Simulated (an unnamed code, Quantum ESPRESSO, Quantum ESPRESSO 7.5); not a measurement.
# From contact to tunnelling: vacuum gaps between two Ir(111) faces

How fast does transmission decay with width? The series: vacuum gaps between two Ir(111) faces.

Method: plane-wave DFT, LDA, GBRV ultrasoft pseudopotentials (cross-check by the unnamed code with PAW datasets), in Quantum ESPRESSO 7.5.

This is a report of a sequence of runs, with most program output left out.

**1. The starting structure**

The cell holds 18 atoms: 18 Ir. Cell: a = 2.737 Å, b = 2.737 Å, c = 41.484 Å, α = 90.0°, β = 90.0°, γ = 60.0°. It derives from Ir. Regions: left lead, 9 atoms (9 Ir); right lead, 9 atoms (9 Ir). The structure is stacked along c, and the current runs across the ab planes.

**2. SCF with pw.x, 3.5 Å**

One periodic cell holds a stretch of lead, the junction and more lead; the atoms stay as built.

Contents of j0.scf.in:

```
&control
  prefix = 'j0.scf'
  outdir = './out'
  pseudo_dir = './pseudo'
  calculation = 'scf'
  tprnfor = .true.
/
&system
  ibrav = 0
  nat = 18
  ntyp = 1
  ecutwfc = 40
  ecutrho = 200
  occupations = 'smearing'
  smearing = 'mv'
  degauss = 0.01
/
&electrons
  conv_thr = 1e-07
  mixing_beta = 0.25
  electron_maxstep = 120
  mixing_mode = 'local-TF'
/
ATOMIC_SPECIES
  Ir  192.2170  ir_lda_v1.2.uspp.F.UPF
CELL_PARAMETERS angstrom
  2.73650324319194 0.00000000000000 0.00000000000000
  1.36825162159597 2.36988132614272 0.00000000000000
  0.00000000000000 0.00000000000000 41.48387420998548
ATOMIC_POSITIONS crystal
  Ir  0.000000000000 0.000000000000 0.000000000000
  Ir  0.333333333000 0.333333333000 0.053860580390
  Ir  0.666666667000 0.666666667000 0.107721160779
  Ir  0.000000000000 0.000000000000 0.161581741169
  Ir  0.333333333000 0.333333333000 0.215442321559
  Ir  0.666666667000 0.666666667000 0.269302901949
  Ir  0.000000000000 0.000000000000 0.323163482338
  Ir  0.333333333000 0.333333333000 0.377024062728
  Ir  0.666666667000 0.666666667000 0.430884643118
  Ir  0.000000000000 0.000000000000 0.515254776493
  Ir  0.333333333000 0.333333333000 0.569115356882
  Ir  0.666666667000 0.666666667000 0.622975937272
  Ir  0.000000000000 0.000000000000 0.676836517662
  Ir  0.333333333000 0.333333333000 0.730697098051
  Ir  0.666666667000 0.666666667000 0.784557678441
  Ir  0.000000000000 0.000000000000 0.838418258831
  Ir  0.333333333000 0.333333333000 0.892278839221
  Ir  0.666666667000 0.666666667000 0.946139419610
K_POINTS automatic
  10 10 1 0 0 0
```

Started as:

```sh
OMP_NUM_THREADS=1 mpirun -n 4 pw.x -nk 4 -in j0.scf.in > j0.scf.out
```

This step gave:

| Item | Value |
| --- | --- |
| free energy | -44541.5208 eV |
| Fermi energy | 22.93 eV |

The run needed 14 iterations to bring the estimated error under 1e-07 Ry; the largest force on any atom, held or free, is 0.54 eV/Å.

**3. The open system, 3.5 Å**

prefixt takes both regions from one run: the lead from 0 to bdl, the scattering region from bdl to bds (units of alat). ikind = 1 puts the same lead on both sides. The program's T_tot counts both spins in a run without spin; the tables below give T per spin.

Contents of j0.cond.in:

```
&inputcond
  outdir = './out'
  prefixt = 'j0.scf'
  tran_file = 'j0.cond.dat'
  bdl = 2.4494897445
  bds = 15.1594463896
  ikind = 1
  ewind = 4.0
  epsproj = 1e-05
  nz1 = 7
  energy0 = 0.4
  denergy = -0.4
/
10
  0.00000000 0.00000000 0.01562500
  0.00000000 0.12500000 0.09375000
  0.00000000 0.25000000 0.09375000
  0.00000000 0.37500000 0.09375000
  0.00000000 0.50000000 0.04687500
  0.12500000 0.25000000 0.09375000
  0.12500000 0.37500000 0.18750000
  0.12500000 0.50000000 0.18750000
  0.25000000 0.50000000 0.09375000
  0.25000000 0.62500000 0.09375000
3
```

Started as:

```sh
OMP_NUM_THREADS=1 mpirun -n 4 pwcond.x -in j0.cond.in > j0.cond.out
```

Numbers from this step:

| Item | Value |
| --- | --- |
| lead channels at the Fermi level, one spin | 2 |
| transmission at the Fermi level, one spin | 0.7761 |
| conductance | 0.7761 G₀ |

Per spin; mean over the k mesh across the current. Open channels, zone mean against energy, zero at the Fermi level:

| energy (eV) | open channels, zone mean |
| --- | --- |
| -0.400 | 1.25 |
| 0.000 | 2 |
| 0.400 | 1.72 |

Per spin; mean over the k mesh across the current. The transmission, zone mean by energy, zero at the Fermi level:

| energy (eV) | transmission, zone mean |
| --- | --- |
| -0.400 | 0.541 |
| 0.000 | 0.776 |
| 0.400 | 0.664 |

At 0.000 eV; k in fractions of b1, b2. Transmission by k point:

| k1 | k2 | weight | t | channels |
| --- | --- | --- | --- | --- |
| 0 | 0 | 0.01562 | 0.01504 | 2 |
| 0 | 0.125 | 0.09375 | 1.003 | 2 |
| 0 | 0.25 | 0.09375 | 0.8352 | 2 |
| 0 | 0.375 | 0.09375 | 0.04866 | 3 |
| 0 | 0.5 | 0.04688 | 0.8551 | 2 |
| 0.125 | 0.25 | 0.09375 | 0.9422 | 2 |
| 0.125 | 0.375 | 0.1875 | 0.7914 | 2 |
| 0.125 | 0.5 | 0.1875 | 1.04 | 2 |
| 0.25 | 0.5 | 0.09375 | 0.676 | 1 |
| 0.25 | 0.625 | 0.09375 | 0.6792 | 2 |

The run is unpolarised; a magnetic state was not tried, may lie lower and would change T.

**4. The same in the unnamed code, 3.5 Å**

A second code with its own PAW datasets, on the same atoms.

Level of this step: plane-wave DFT, LDA, unnamed-code PAW (unnamed code).

Contents of input.yaml:

```yaml
crystal:
  lattice:
    - [2.7365032432, 0.0, 0.0]
    - [1.3682516216, 2.3698813261, 0.0]
    - [0.0, 0.0, 41.48387421]
  atoms:
    - { symbol: Ir, position: [0.0, 0.0, 0.0] }
    - { symbol: Ir, position: [0.333333333, 0.333333333, 0.0538605804] }
    - { symbol: Ir, position: [0.666666667, 0.666666667, 0.1077211608] }
    - { symbol: Ir, position: [0.0, 0.0, 0.1615817412] }
    - { symbol: Ir, position: [0.333333333, 0.333333333, 0.2154423216] }
    - { symbol: Ir, position: [0.666666667, 0.666666667, 0.2693029019] }
    - { symbol: Ir, position: [0.0, 0.0, 0.3231634823] }
    - { symbol: Ir, position: [0.333333333, 0.333333333, 0.3770240627] }
    - { symbol: Ir, position: [0.666666667, 0.666666667, 0.4308846431] }
    - { symbol: Ir, position: [0.0, 0.0, 0.5152547765] }
    - { symbol: Ir, position: [0.333333333, 0.333333333, 0.5691153569] }
    - { symbol: Ir, position: [0.666666667, 0.666666667, 0.6229759373] }
    - { symbol: Ir, position: [0.0, 0.0, 0.6768365177] }
    - { symbol: Ir, position: [0.333333333, 0.333333333, 0.7306970981] }
    - { symbol: Ir, position: [0.666666667, 0.666666667, 0.7845576784] }
    - { symbol: Ir, position: [0.0, 0.0, 0.8384182588] }
    - { symbol: Ir, position: [0.333333333, 0.333333333, 0.8922788392] }
    - { symbol: Ir, position: [0.666666667, 0.666666667, 0.9461394196] }
kpoints:
  mp_grid: { grid: [10, 10, 1] }
hamiltonian:
  xc: lda
scf:
  occupations: { method: fermi_dirac, width: 0.1 }
  convergence: { dr2_threshold: 1.0e-08 }
output:
  transmission: { leads: [[0, 3]], e_range: [-0.4, 0.4], de: 0.4, kmesh: [8, 8] }
  write_potential: true
  write_density: true
  volumetric_format: npy
```

Started as:

```sh
dft run input.yaml --threads 4 --pin off --max-ram 16384MiB --backend cpu --events-out ev --progress --plain --runs-dir out
```

It took 18 s on 4 threads; peak memory 1.3 GiB.

Numbers from this step:

| Quantity | Value |
| --- | --- |
| free energy | -209938.8941 eV |
| energy at zero smearing | -209938.5932 eV |
| smearing term TS | 0.6018 eV |
| Fermi energy | 23.76 eV |
| symmetry operations | 12 |
| transmission at the Fermi level, one spin | 0.7774 |
| step of the lead's Hamiltonian over a period | 4 meV |

Per spin; mean over the k mesh across the current. Table of transmission, zone mean by energy, zero at the Fermi level:

| energy (eV) | transmission, zone mean |
| --- | --- |
| -0.400 | 0.540 |
| 0.000 | 0.777 |
| 0.400 | 0.593 |

Per spin; mean over the k mesh across the current. Open channels, zone mean against energy, zero at the Fermi level:

| energy (eV) | open channels, zone mean |
| --- | --- |
| -0.400 | 1.25 |
| 0.000 | 2 |
| 0.400 | 1.53 |

The unnamed code finds T = 0.777 against pwcond's 0.776.

**5. Self-consistent run, 4.5 Å**

Level of this step: plane-wave DFT, LDA, GBRV ultrasoft pseudopotentials (Quantum ESPRESSO 7.5).

Contents of j1.scf.in:

```
&control
  prefix = 'j1.scf'
  outdir = './out'
  pseudo_dir = './pseudo'
  calculation = 'scf'
  tprnfor = .true.
/
&system
  ibrav = 0
  nat = 18
  ntyp = 1
  ecutwfc = 40
  ecutrho = 200
  occupations = 'smearing'
  smearing = 'mv'
  degauss = 0.01
/
&electrons
  conv_thr = 1e-07
  mixing_beta = 0.25
  electron_maxstep = 120
  mixing_mode = 'local-TF'
/
ATOMIC_SPECIES
  Ir  192.2170  ir_lda_v1.2.uspp.F.UPF
CELL_PARAMETERS angstrom
  2.73650324319194 0.00000000000000 0.00000000000000
  1.36825162159597 2.36988132614272 0.00000000000000
  0.00000000000000 0.00000000000000 42.48387420998548
ATOMIC_POSITIONS crystal
  Ir  0.000000000000 0.000000000000 0.000000000000
  Ir  0.333333333000 0.333333333000 0.052592791578
  Ir  0.666666667000 0.666666667000 0.105185583157
  Ir  0.000000000000 0.000000000000 0.157778374735
  Ir  0.333333333000 0.333333333000 0.210371166313
  Ir  0.666666667000 0.666666667000 0.262963957891
  Ir  0.000000000000 0.000000000000 0.315556749470
  Ir  0.333333333000 0.333333333000 0.368149541048
  Ir  0.666666667000 0.666666667000 0.420742332626
  Ir  0.000000000000 0.000000000000 0.526664875795
  Ir  0.333333333000 0.333333333000 0.579257667374
  Ir  0.666666667000 0.666666667000 0.631850458952
  Ir  0.000000000000 0.000000000000 0.684443250530
  Ir  0.333333333000 0.333333333000 0.737036042109
  Ir  0.666666667000 0.666666667000 0.789628833687
  Ir  0.000000000000 0.000000000000 0.842221625265
  Ir  0.333333333000 0.333333333000 0.894814416843
  Ir  0.666666667000 0.666666667000 0.947407208422
K_POINTS automatic
  10 10 1 0 0 0
```

Started as:

```sh
OMP_NUM_THREADS=1 mpirun -n 4 pw.x -nk 4 -in j1.scf.in > j1.scf.out
```

This step gave:

| Quantity | Value |
| --- | --- |
| free energy | -44541.1093 eV |
| Fermi energy | 22.25 eV |

**6. Transmission with pwcond.x, 4.5 Å**

j1.cond.in is the input of step 3 with these lines changed:

```diff
@@ -2,6 +2,6 @@
   outdir = './out'
-  prefixt = 'j0.scf'
-  tran_file = 'j0.cond.dat'
+  prefixt = 'j1.scf'
+  tran_file = 'j1.cond.dat'
   bdl = 2.4494897445
-  bds = 15.1594463896
+  bds = 15.5248762506
   ikind = 1
```

Started as:

```sh
OMP_NUM_THREADS=1 mpirun -n 4 pwcond.x -in j1.cond.in > j1.cond.out
```

This step gave:

- transmission at the Fermi level, one spin: 0.1963
- conductance: 0.1963 G₀

Per spin; mean over the k mesh across the current. Table of transmission, zone mean by energy, zero at the Fermi level:

| energy (eV) | transmission, zone mean |
| --- | --- |
| -0.400 | 0.151 |
| 0.000 | 0.196 |
| 0.400 | 0.116 |

The run is unpolarised; a magnetic state was not tried, may lie lower and would change T.

T goes from 0.776 to 0.196, a factor of 4.0.

**7. Cross-check with the unnamed code, 4.5 Å**

Level of this step: plane-wave DFT, LDA, unnamed-code PAW (unnamed code).

Contents of input.yaml:

```yaml
crystal:
  lattice:
    - [2.7365032432, 0.0, 0.0]
    - [1.3682516216, 2.3698813261, 0.0]
    - [0.0, 0.0, 42.48387421]
  atoms:
    - { symbol: Ir, position: [0.0, 0.0, 0.0] }
    - { symbol: Ir, position: [0.333333333, 0.333333333, 0.0525927916] }
    - { symbol: Ir, position: [0.666666667, 0.666666667, 0.1051855832] }
    - { symbol: Ir, position: [0.0, 0.0, 0.1577783747] }
    - { symbol: Ir, position: [0.333333333, 0.333333333, 0.2103711663] }
    - { symbol: Ir, position: [0.666666667, 0.666666667, 0.2629639579] }
    - { symbol: Ir, position: [0.0, 0.0, 0.3155567495] }
    - { symbol: Ir, position: [0.333333333, 0.333333333, 0.368149541] }
    - { symbol: Ir, position: [0.666666667, 0.666666667, 0.4207423326] }
    - { symbol: Ir, position: [0.0, 0.0, 0.5266648758] }
    - { symbol: Ir, position: [0.333333333, 0.333333333, 0.5792576674] }
    - { symbol: Ir, position: [0.666666667, 0.666666667, 0.631850459] }
    - { symbol: Ir, position: [0.0, 0.0, 0.6844432505] }
    - { symbol: Ir, position: [0.333333333, 0.333333333, 0.7370360421] }
    - { symbol: Ir, position: [0.666666667, 0.666666667, 0.7896288337] }
    - { symbol: Ir, position: [0.0, 0.0, 0.8422216253] }
    - { symbol: Ir, position: [0.333333333, 0.333333333, 0.8948144168] }
    - { symbol: Ir, position: [0.666666667, 0.666666667, 0.9474072084] }
kpoints:
  mp_grid: { grid: [10, 10, 1] }
hamiltonian:
  xc: lda
scf:
  occupations: { method: fermi_dirac, width: 0.1 }
  convergence: { dr2_threshold: 1.0e-08 }
output:
  transmission: { leads: [[0, 3]], e_range: [-0.4, 0.4], de: 0.4, kmesh: [8, 8] }
  write_potential: true
  write_density: true
  volumetric_format: npy
```

Started as:

```sh
dft run input.yaml --threads 4 --pin off --max-ram 16384MiB --backend cpu --events-out ev --progress --plain --runs-dir out
```

It took 18 s on 4 threads; peak memory 1.4 GiB.

Read from the output:

| Quantity | Value |
| --- | --- |
| free energy | -209938.4832 eV |
| energy at zero smearing | -209938.1842 eV |
| smearing term TS | 0.5981 eV |
| Fermi energy | 23.06 eV |
| transmission at the Fermi level, one spin | 0.1857 |
| step of the lead's Hamiltonian over a period | 5.9 meV |

Per spin; mean over the k mesh across the current. Table of transmission, zone mean by energy, zero at the Fermi level:

| energy (eV) | transmission, zone mean |
| --- | --- |
| -0.400 | 0.152 |
| 0.000 | 0.186 |
| 0.400 | 0.107 |

The unnamed code finds T = 0.186 against pwcond's 0.196.

**8. Ground state, 5.5 Å**

Level of this step: plane-wave DFT, LDA, GBRV ultrasoft pseudopotentials (Quantum ESPRESSO 7.5).

Contents of j2.scf.in:

```
&control
  prefix = 'j2.scf'
  outdir = './out'
  pseudo_dir = './pseudo'
  calculation = 'scf'
  tprnfor = .true.
/
&system
  ibrav = 0
  nat = 18
  ntyp = 1
  ecutwfc = 40
  ecutrho = 200
  occupations = 'smearing'
  smearing = 'mv'
  degauss = 0.01
/
&electrons
  conv_thr = 1e-07
  mixing_beta = 0.25
  electron_maxstep = 120
  mixing_mode = 'local-TF'
/
ATOMIC_SPECIES
  Ir  192.2170  ir_lda_v1.2.uspp.F.UPF
CELL_PARAMETERS angstrom
  2.73650324319194 0.00000000000000 0.00000000000000
  1.36825162159597 2.36988132614272 0.00000000000000
  0.00000000000000 0.00000000000000 43.48387420998548
ATOMIC_POSITIONS crystal
  Ir  0.000000000000 0.000000000000 0.000000000000
  Ir  0.333333333000 0.333333333000 0.051383313524
  Ir  0.666666667000 0.666666667000 0.102766627048
  Ir  0.000000000000 0.000000000000 0.154149940572
  Ir  0.333333333000 0.333333333000 0.205533254095
  Ir  0.666666667000 0.666666667000 0.256916567619
  Ir  0.000000000000 0.000000000000 0.308299881143
  Ir  0.333333333000 0.333333333000 0.359683194667
  Ir  0.666666667000 0.666666667000 0.411066508191
  Ir  0.000000000000 0.000000000000 0.537550178285
  Ir  0.333333333000 0.333333333000 0.588933491809
  Ir  0.666666667000 0.666666667000 0.640316805333
  Ir  0.000000000000 0.000000000000 0.691700118857
  Ir  0.333333333000 0.333333333000 0.743083432381
  Ir  0.666666667000 0.666666667000 0.794466745905
  Ir  0.000000000000 0.000000000000 0.845850059428
  Ir  0.333333333000 0.333333333000 0.897233372952
  Ir  0.666666667000 0.666666667000 0.948616686476
K_POINTS automatic
  10 10 1 0 0 0
```

Started as:

```sh
OMP_NUM_THREADS=1 mpirun -n 4 pw.x -nk 4 -in j2.scf.in > j2.scf.out
```

Read from the output:

- free energy: -44541.0303 eV
- Fermi energy: 21.61 eV

**9. Transmission with pwcond.x, 5.5 Å**

j2.cond.in is the input of step 6 with these lines changed:

```diff
@@ -2,6 +2,6 @@
   outdir = './out'
-  prefixt = 'j1.scf'
-  tran_file = 'j1.cond.dat'
+  prefixt = 'j2.scf'
+  tran_file = 'j2.cond.dat'
   bdl = 2.4494897445
-  bds = 15.5248762506
+  bds = 15.8903061117
   ikind = 1
```

Started as:

```sh
OMP_NUM_THREADS=1 mpirun -n 4 pwcond.x -in j2.cond.in > j2.cond.out
```

This step gave:

| Quantity | Value |
| --- | --- |
| transmission at the Fermi level, one spin | 0.02241 |
| conductance | 0.02241 G₀ |

Per spin; mean over the k mesh across the current. Table of transmission, zone mean by energy, zero at the Fermi level:

| energy (eV) | transmission, zone mean |
| --- | --- |
| -0.400 | 0.0167 |
| 0.000 | 0.0224 |
| 0.400 | 0.0150 |

At 0.000 eV; k in fractions of b1, b2. Transmission by k point:

| k1 | k2 | weight | t | channels |
| --- | --- | --- | --- | --- |
| 0 | 0 | 0.01562 | 2.00e-7 | 2 |
| 0 | 0.125 | 0.09375 | 0.04592 | 2 |
| 0 | 0.25 | 0.09375 | 0.02502 | 2 |
| 0 | 0.375 | 0.09375 | 0.06873 | 3 |
| 0 | 0.5 | 0.04688 | 0.003046 | 2 |
| 0.125 | 0.25 | 0.09375 | 0.03884 | 2 |
| 0.125 | 0.375 | 0.1875 | 0.01449 | 2 |
| 0.125 | 0.5 | 0.1875 | 0.01083 | 2 |
| 0.25 | 0.5 | 0.09375 | 0.006021 | 1 |
| 0.25 | 0.625 | 0.09375 | 0.002335 | 2 |

The run is unpolarised; a magnetic state was not tried, may lie lower and would change T.

T goes from 0.196 to 0.0224, a factor of 8.8.

**10. Cross-check with the unnamed code, 5.5 Å**

Level of this step: plane-wave DFT, LDA, unnamed-code PAW (unnamed code).

Contents of input.yaml:

```yaml
crystal:
  lattice:
    - [2.7365032432, 0.0, 0.0]
    - [1.3682516216, 2.3698813261, 0.0]
    - [0.0, 0.0, 43.48387421]
  atoms:
    - { symbol: Ir, position: [0.0, 0.0, 0.0] }
    - { symbol: Ir, position: [0.333333333, 0.333333333, 0.0513833135] }
    - { symbol: Ir, position: [0.666666667, 0.666666667, 0.102766627] }
    - { symbol: Ir, position: [0.0, 0.0, 0.1541499406] }
    - { symbol: Ir, position: [0.333333333, 0.333333333, 0.2055332541] }
    - { symbol: Ir, position: [0.666666667, 0.666666667, 0.2569165676] }
    - { symbol: Ir, position: [0.0, 0.0, 0.3082998811] }
    - { symbol: Ir, position: [0.333333333, 0.333333333, 0.3596831947] }
    - { symbol: Ir, position: [0.666666667, 0.666666667, 0.4110665082] }
    - { symbol: Ir, position: [0.0, 0.0, 0.5375501783] }
    - { symbol: Ir, position: [0.333333333, 0.333333333, 0.5889334918] }
    - { symbol: Ir, position: [0.666666667, 0.666666667, 0.6403168053] }
    - { symbol: Ir, position: [0.0, 0.0, 0.6917001189] }
    - { symbol: Ir, position: [0.333333333, 0.333333333, 0.7430834324] }
    - { symbol: Ir, position: [0.666666667, 0.666666667, 0.7944667459] }
    - { symbol: Ir, position: [0.0, 0.0, 0.8458500594] }
    - { symbol: Ir, position: [0.333333333, 0.333333333, 0.897233373] }
    - { symbol: Ir, position: [0.666666667, 0.666666667, 0.9486166865] }
kpoints:
  mp_grid: { grid: [10, 10, 1] }
hamiltonian:
  xc: lda
scf:
  occupations: { method: fermi_dirac, width: 0.1 }
  convergence: { dr2_threshold: 1.0e-08 }
output:
  transmission: { leads: [[0, 3]], e_range: [-0.4, 0.4], de: 0.4, kmesh: [8, 8] }
  write_potential: true
  write_density: true
  volumetric_format: npy
```

Started as:

```sh
dft run input.yaml --threads 4 --pin off --max-ram 16384MiB --backend cpu --events-out ev --progress --plain --runs-dir out
```

Wall time 19 s (4 threads); peak memory 1.4 GiB; 73 s of CPU time.

Numbers from this step:

```
free energy                                  : -209938.4037 eV
energy at zero smearing                      : -209938.1049 eV
smearing term TS                             : 0.5976 eV
Fermi energy                                 : 22.40 eV
transmission at the Fermi level, one spin    : 0.04079
step of the lead's Hamiltonian over a period : 6.2 meV
```

Per spin; mean over the k mesh across the current. The transmission, zone mean by energy, zero at the Fermi level:

| energy (eV) | transmission, zone mean |
| --- | --- |
| -0.400 | 0.0169 |
| 0.000 | 0.0408 |
| 0.400 | 0.0141 |

The unnamed code finds T = 0.0408 against pwcond's 0.0224.

(Part 1 of 2 ends here.)

[Logs are printed without paths, hosts, clocks, repeated set-up lines and the standing remarks that a program may print on its own settings, such as how far it seeks lower states.]

[Hosts, paths, dates, database ids (printed as entryN), source tags and the programs' standing remarks are cut or masked in the printed files.]

[Maps of the electrostatic potential energy from the unnamed code leave out the sawtooth potential of an applied field or a dipole correction, so their vacuum need not be flat; planar profiles and work functions include it.]
